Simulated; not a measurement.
# Dielectric response of AlAs (110) films, part 5 of 5

How well do thin zincblende AlAs (110) films screen a perpendicular field?

Plane-wave DFT, PBE, built-in PAW (the session's first sound run).

So far. Step 26 (The bulk crystal): The gap is 1.44 eV. Step 27 (Band edges against the vacuum, levels PBE): The program warns that the averaged potential varies by 0.06 eV in the slab's middle, which these edges carry as an error.

## Step 28: The bulk with HSE06, k-mesh 6×6×6

This step: plane-wave DFT, HSE06, built-in PAW.

System of this step: zincblende AlAs. It takes space group F-43m (No. 216, cubic). The conventional cell has a = 5.660 Å, b = 5.660 Å, c = 5.660 Å, α = 90.00°, β = 90.00°, γ = 90.00°. Al has 4 As at 2.45 Å nearest. As has 4 Al at 2.45 Å nearest. Farther neighbours are not listed.

A hybrid functional removes part of the gap error, and is affordable in the small bulk cell.

input.yaml

```yaml
crystal:
  lattice:
    - [0.0, 2.83, 2.83]
    - [2.83, 0.0, 2.83]
    - [2.83, 2.83, 0.0]
  atoms:
    - { symbol: Al, position: [0.0, 0.0, 0.0] }
    - { symbol: As, position: [0.25, 0.25, 0.25] }
kpoints:
  mp_grid: { grid: [6, 6, 6] }
hamiltonian:
  xc: hse06
scf:
  occupations: { method: fixed }
  convergence: { dr2_threshold: 1.0e-08 }
output:
  eigenvalues: true
checkpoint:
  write: bulk-hse.run
  compress: false
  write_wavefunctions: false
```

Run with:

```sh
$ dft run input.yaml --threads 4 --pin off --max-ram 8192MiB --backend cpu --events-out ev --progress --plain --runs-dir out
```

Numbers of over 12 decimals in the logs are rounded to 6 here.

The program printed:

```text
[...]
davidson cushion auto → on  (no smearing: the cushion is to keep the highest requested band from converging to the state above it; pin scf.eigensolver.cushion to override)
Crystal: 2 atoms, lattice volume = 45.330 Å³
Basis set: ecut = 420 eV, 893 PW (Γ)
Bands: 13, of which v1, the nominal top of the filled ones, is band 9 counted from 1 (8 counted from 0)
Symmetry: 24 space group operations
[...]
k-points: 16 of 216 (time reversal used)
[...]
SCF iter   1: F=—  HF=-5394.588822 eV  |F-HF|=—  |Δ(HF+E_count)|=         —  Δρ=1.36e-3  dr2=1.67e-3  ethr=1.77e-3  ⟨swp⟩=6.8  Hψ=941  notcnv=0
[...]
SCF iter   2: F=-5394.588576 eV  HF=-5394.588579 eV  |F-HF|=3.22e-6  |Δ(HF+E_count)|=   2.42e-4  Δρ=4.57e-4  dr2=9.63e-5  ethr=5.33e-7  ⟨swp⟩=3.2  Hψ=1227  notcnv=0  defer=1
SCF 1 stopped early in 2 iterations: F = -5394.588576 eV  dr2 = 9.63e-5
[...]
Exchange kernel: α = 0.2500, screened, ω = 0.2079 Å⁻¹, Wigner–Seitz truncation, v(0) = 1046.6363 eV·Å³, q-mesh 6×6×6, nearest image of the exchange supercell L = 24.01 Å, pair-density grid 15×15×15, without the augmentation charges, whose exchange is taken in its separable form by FFT convolution over the k-point mesh (sized by the pseudopotential files, 24×24×24 at the most), smooth part of the exact exchange by density-matrix convolution
Frozen-core exchange: fock
SCF iter   1: F=—  HF=-5396.326271 eV  |F-HF|=—  |Δ(HF+E_count)|=         —  Δρ=4.15e-3  dr2=5.77e-3  ethr=5.35e-6  ⟨swp⟩=6.7  Hψ=1028  notcnv=0
[...]
SCF iter   7: F=-5396.321277 eV  HF=-5396.321277 eV  |F-HF|=3.58e-7  |Δ(HF+E_count)|=   4.59e-5  Δρ=5.31e-5  dr2=8.93e-7  ethr=1.02e-9  ⟨swp⟩=5.1  Hψ=931  notcnv=0  defer=1
SCF 2 stopped early in 7 iterations: F = -5396.321277 eV  dr2 = 8.93e-7
hybrid outer 1: dexx = +4.458e-3 eV, tail = 4.25e-5 eV
[...]
Frozen-core exchange: fock
SCF iter   1: F=—  HF=-5396.321504 eV  |F-HF|=—  |Δ(HF+E_count)|=         —  Δρ=4.83e-5  dr2=4.66e-7  ethr=1.18e-6  ⟨swp⟩=2.1  Hψ=482  notcnv=0
[...]
SCF iter   4: F=-5396.321504 eV  HF=-5396.321504 eV  |F-HF|=1.40e-10  |Δ(HF+E_count)|=   4.45e-9  Δρ=9.70e-7  dr2=5.48e-10  ethr=6.09e-11  ⟨swp⟩=3.0  Hψ=589  notcnv=0
SCF 3 converged in 4 iterations: F = -5396.321504 eV  dr2 = 5.48e-10
hybrid outer 2: dexx = +2.295e-7 eV, tail = 9.01e-9 eV, Δε = 1.94e-3 eV (about 6.72e-5 eV left of the loop's levels)
hybrid SCF converged: 2 outer / 11 inner (+2 warm-up), last move |dexx| = 2.30e-7 eV, tail = 9.01e-9 eV
[...]
Free energy (F): -5396.321504 eV
Frozen-core exchange: fock
[...]
Internal energy: -5396.321504 eV  (E = F + TS)
E sigma→0 (E₀):  -5396.321504 eV
Fermi energy:    5.930232 eV
[...]
--- Band table (eV; the first three rows and the last of 16) ---
  k-point 0: bands = [... 5 lower, -7.1261, 5.9302, 5.9302, 5.9302, 8.8873, 11.0907, 11.0907, 11.0907]
  k-point 1: bands = [... 5 lower, -6.8257, 3.7271, 5.6494, 5.6494, 9.6201, 11.5577, 11.5577, 12.0522]
  k-point 2: bands = [... 5 lower, -6.0613, 1.0412, 5.2112, 5.2112, 9.1092, 11.6802, 11.6802, 14.4560]
  k-point 15: bands = [... 5 lower, -4.8691, 0.2411, 2.7376, 3.0279, 9.8303, 10.8658, 14.1201, 14.8366]
```

Wall time 6.1 s (4 threads of Arm Neoverse V1, shared host); peak memory 1.3 GiB; 21 s of CPU time.

This step gave:

```
gap on the k-mesh : 2.077 eV
```

The gap is 2.08 eV.

## Step 29: Band edges against the vacuum, levels HSE06

This step: plane-wave DFT, PBE, built-in PAW; band edges against the vacuum, bulk levels by HSE06.

System of this step: AlAs (110), 12 units. The cell holds 24 atoms: 12 Al and 12 As. Cell: a = 4.002 Å, b = 5.660 Å, c = 40.012 Å, α = 90.0°, β = 90.0°, γ = 90.0°. It derives from AlAs (zincblende AlAs). Vacuum lies along c.

The same line-up with the hybrid's levels.

align.yaml

```yaml
surface:
  bulk: { run: bulk.run, levels_from: { run: bulk-hse.run } }
  slab: { run: end12.run, axis: 3 }
  face: plus
  period: 2.00111
```

Run with:

```sh
$ dft align-bands align.yaml -- --threads 4 --pin off
```

The program printed:

```text
plus face
ionisation energy 5.597 eV
electron affinity 3.520 eV
  bulk: levels by hse06 on the potential of pbe; from 19.01 to 21.01 Å its average varies by 0.0554 eV and climbs by -0.0000; the bulk's density to 1.97 % (its layers are strained against the bulk's: take a thicker slab or side, or run the bulk at their strain)
  vacuum: slopes by 0.0000 eV/Å; line-up 6.4120 eV
  of the bulk's run: of the levels' run: its band edges are its mesh's, and a band can turn off it. A run with kpoints.band_path: { path: [VBM, CBM], npoints: 1 } finds the zone's; its band edges are of a coarser mesh than the slab's or the interface's, whose density can shift them: a run under levels_from is taken as it is
[...]
```

Wall time 0.09 s (4 threads).

Numbers from this step:

```
ionisation energy : 5.597 eV
electron affinity : 3.520 eV
```

Check by hand: ionisation energy less affinity, 5.60 − (3.52) = 2.08 eV, is the bulk gap at this level.

The program warns that the averaged potential varies by 0.06 eV in the slab's middle, which these edges carry as an error.

## Step 30: A changed input: kpoints.mp_grid.shift = [0.5, 0.5, 0.0]

This step: plane-wave DFT, PBE, built-in PAW.

System of this step: AlAs (110), 5 units. The cell holds 10 atoms: 5 Al and 5 As. Cell: a = 4.002 Å, b = 5.660 Å, c = 26.004 Å, α = 90.0°, β = 90.0°, γ = 90.0°. It derives from AlAs (zincblende AlAs). Vacuum lies along c.

A run with a changed input: it repeats the earlier run at 0.1 V/Å, 5 units with kpoints.mp_grid.shift to [0.5, 0.5, 0.0].

input.yaml

```yaml
crystal:
  lattice:
    - [4.00222438, 0.0, 0.0]
    - [0.0, 5.66, 0.0]
    - [0.0, 0.0, 26.004448763]
  atoms:
    - { symbol: Al, position: [0.5, 0.5557587275, 0.3617004831] }
    - { symbol: As, position: [0.0, 0.7637780733, 0.3340315377] }
    - { symbol: Al, position: [0.0, -0.0285535272, 0.4182844293] }
    - { symbol: As, position: [0.5, 0.2267150421, 0.4219222561] }
    - { symbol: Al, position: [0.5, 0.4782742387, 0.500000003] }
    - { symbol: As, position: [0.0, 0.7363292916, 0.499999996] }
    - { symbol: Al, position: [0.0, -0.0285535652, 0.5817155709] }
    - { symbol: As, position: [0.5, 0.2267149997, 0.5780777454] }
    - { symbol: Al, position: [0.5, 0.555758691, 0.6382995163] }
    - { symbol: As, position: [0.0, 0.7637780285, 0.6659684621] }
kpoints:
  mp_grid: { grid: [8, 6, 1], shift: [0.5, 0.5, 0.0] }
hamiltonian:
  xc: pbe
scf:
  occupations: { method: fixed }
  convergence: { dr2_threshold: 1.0e-10 }
efield:
  axis: 3
  dipole_correction: true
  ramp_position: 0.97
  ramp_width: 0.06
  amplitude: 0.1
output:
  write_potential: true
  write_density: true
  volumetric_format: npy
```

Run with:

```sh
$ dft run input.yaml --threads 4 --pin off --max-ram 8192MiB --backend cpu --events-out ev --progress --plain --runs-dir out
```

The program printed:

```text
[...]
Crystal: 10 atoms, lattice volume = 589.068 Å³
Basis set: ecut = 420 eV, 11581 PW (Γ)
Bands: 55, of which v1, the nominal top of the filled ones, is band 45 counted from 1 (44 counted from 0)
Symmetry: 2 space group operations
k-points: 12 of 48 (time reversal used)
[...]
SCF iter   1: F=—  HF=-26972.577983 eV  |F-HF|=—  |Δ(HF+E_count)|=         —  Δρ=2.41e-2  dr2=5.69e0  ethr=3.10e-3  p=0.132 e·Å  D=4.06e-2 V/Å  ΔV_dip=-1.06 eV  dr2_dipole=9.90e-4  V_vac-E_F(+/−)=7.84/6.52 eV  ⟨swp⟩=5.2  Hψ=2226  notcnv=0  defer=92
[...]
SCF iter  13: F=-26971.039587 eV  HF=-26971.039587 eV  |F-HF|=1.42e-10  |Δ(HF+E_count)|=   1.02e-9  Δρ=8.34e-8  dr2=4.96e-11  ethr=1.00e-12  p=0.125 e·Å  D=3.83e-2 V/Å  ΔV_dip=-1.00 eV  dr2_dipole=6.44e-15  V_vac-E_F(+/−)=6.09/4.71 eV  ⟨swp⟩=14.6  Hψ=2793  notcnv=0
SCF 1 converged in 13 iterations: F = -26971.039587 eV  dr2 = 4.96e-11
[...]
SCF converged after 13 iterations
[...]
Free energy (F): -26971.039587 eV
[...]
Internal energy: -26971.039587 eV  (E = F + TS)
E sigma→0 (E₀):  -26971.039587 eV
Fermi energy:    -0.939571 eV
Dipole field:    D = 0.038285 V/Å  (p = 0.124632 e·Å, saw-weighted, corrected)
Work function:   not extracted (applied field tilts the vacuum); planar V_es + V_field profile in the machine report
[...]
--- Band table (eV; the first three rows and the last of 12) ---
  k-point 0: bands = [... 41 lower, -1.3133, -1.2653, -1.1787, -0.9396, 1.0179, 1.3766, 1.6907, 2.0768, ... 6 higher]
  k-point 1: bands = [... 41 lower, -1.5498, -1.4118, -1.1375, -1.0596, 1.1839, 1.7380, 1.8469, 1.9821, ... 6 higher]
  k-point 2: bands = [... 41 lower, -1.6695, -1.6065, -1.2796, -1.1824, 1.4455, 1.5389, 1.9085, 2.1865, ... 6 higher]
  k-point 11: bands = [... 41 lower, -2.0826, -1.7991, -1.3791, -1.2781, 0.9074, 1.5121, 2.0310, 2.4491, ... 6 higher]
```

It took 18 s on 4 threads; peak memory 1.1 GiB.

This step gave:

```yaml
gap_on_the_k_mesh: 1.115 eV
dipole_along_the_normal: 0.1246 e·Å
```

| quantity | this run | earlier run | difference |
| --- | --- | --- | --- |
| dipole along the normal (e·Å) | 0.1246 | 0.1246 | 3.1e-6 |
| gap on the k-mesh (eV) | 1.115 | 0.7237 | 0.39 |

What moves beyond 0.01 in its unit (for the dipole 0.5 % and 5e-5 e·Å): gap on the k-mesh (+0.392 eV).

## Step 31: Varying the input

Another changed input: it repeats the earlier run at 0.1 V/Å, 5 units with scf.algorithm to density_mixing and kpoints.mp_grid.grid from [8, 6, 1] to [10, 8, 1].

Edit input.yaml of step 30 so:

```diff
@@ -17,3 +17,3 @@
 kpoints:
-  mp_grid: { grid: [8, 6, 1], shift: [0.5, 0.5, 0.0] }
+  mp_grid: { grid: [10, 8, 1] }
 hamiltonian:
@@ -23,2 +23,3 @@
   convergence: { dr2_threshold: 1.0e-10 }
+  algorithm: density_mixing
 efield:
```

The program printed:

```text
[...]
Crystal: 10 atoms, lattice volume = 589.068 Å³
Basis set: ecut = 420 eV, 11581 PW (Γ)
Bands: 55, of which v1, the nominal top of the filled ones, is band 45 counted from 1 (44 counted from 0)
Symmetry: 2 space group operations
k-points: 30 of 80 (time reversal used)
[...]
SCF iter   1: F=—  HF=-26972.576571 eV  |F-HF|=—  |Δ(HF+E_count)|=         —  Δρ=2.41e-2  dr2=5.69e0  ethr=3.10e-3  p=0.132 e·Å  D=4.06e-2 V/Å  ΔV_dip=-1.06 eV  dr2_dipole=9.79e-4  V_vac-E_F(+/−)=7.68/6.36 eV  ⟨swp⟩=5.3  Hψ=5559  notcnv=0  defer=229
[...]
SCF iter  14: F=-26971.037266 eV  HF=-26971.037266 eV  |F-HF|=4.37e-11  |Δ(HF+E_count)|=  1.02e-10  Δρ=4.19e-8  dr2=8.14e-12  ethr=1.00e-12  p=0.125 e·Å  D=3.83e-2 V/Å  ΔV_dip=-1.00 eV  dr2_dipole=3.48e-13  V_vac-E_F(+/−)=5.88/4.50 eV  ⟨swp⟩=15.1  Hψ=6159  notcnv=0
SCF 1 converged in 14 iterations: F = -26971.037266 eV  dr2 = 8.14e-12
[...]
SCF converged after 14 iterations
[...]
Free energy (F): -26971.037266 eV
[...]
Internal energy: -26971.037266 eV  (E = F + TS)
E sigma→0 (E₀):  -26971.037266 eV
Fermi energy:    -0.729819 eV
Dipole field:    D = 0.038284 V/Å  (p = 0.124631 e·Å, saw-weighted, corrected)
Work function:   not extracted (applied field tilts the vacuum); planar V_es + V_field profile in the machine report
[...]
--- Band table (eV; the first three rows and the last of 30) ---
  k-point 0: bands = [... 41 lower, -1.2979, -1.1523, -1.0264, -0.7298, 0.8522, 1.0912, 1.4517, 1.8947, ... 6 higher]
  k-point 1: bands = [... 41 lower, -1.3158, -1.1839, -1.0739, -0.8411, 0.9105, 1.3527, 1.4927, 1.9672, ... 6 higher]
  k-point 2: bands = [... 41 lower, -1.4519, -1.2088, -1.1223, -1.0656, 1.0579, 1.5497, 1.6884, 1.8431, ... 6 higher]
  k-point 29: bands = [... 41 lower, -2.2590, -1.8698, -1.2976, -1.2597, 0.8053, 1.6679, 2.0961, 2.4994, ... 6 higher]
```

Run time: 42 s. Hardware: 4 threads; peak memory 1.5 GiB.

Numbers from this step:

```
gap on the k-mesh : 0.7240 eV
```

| quantity | this run | earlier run | difference |
| --- | --- | --- | --- |
| dipole along the normal (e·Å) | 0.1246 | 0.1246 | 1.9e-6 |
| gap on the k-mesh (eV) | 0.7240 | 0.7237 | 2.3e-4 |

Nothing in the table moves by 0.01 in its unit (for the dipole 0.5 % and 5e-5 e·Å).

## Step 32: What came out

```yaml
electronic_eps_from_the_thickness_series: 9.52
static_eps_from_the_thickness_series: 11.5
local_electronic_eps_middle_of_12_units: 9.57
ionisation_energy_levels_by_pbe: 5.16 eV
electron_affinity_levels_by_pbe: 3.71 eV
ionisation_energy_levels_by_hse06: 5.60 eV
electron_affinity_levels_by_hse06: 3.52 eV
```

**Reading.** The films give an electronic ε of 9.52 and a static ε of 11.5. The slope of the series and the field inside the thickest film give 9.52 and 9.57, in agreement. Ions raise ε from 9.52 to 11.5. The static value rests on two thicknesses alone. HSE06 levels deepen the valence edge by 0.44 eV on the same PBE surface dipole. The alignment warns that the averaged potential still varies by 0.06 eV in the slab's middle, which the band edges carry as an error. The in-plane lattice constants are held at typed bulk values. Semilocal functionals tend to overestimate the electronic ε a little.

[Logs are printed without paths, hosts, clocks, repeated set-up lines and the standing remarks that a program may print on its own settings, such as how far it seeks lower states.]

[Hosts, paths, dates, database ids (printed as entryN), source tags and the programs' standing remarks are cut or masked in the printed files.]

[Maps of the electrostatic potential energy from the program leave out the sawtooth potential of an applied field or a dipole correction, so their vacuum need not be flat; planar profiles and work functions include it.]
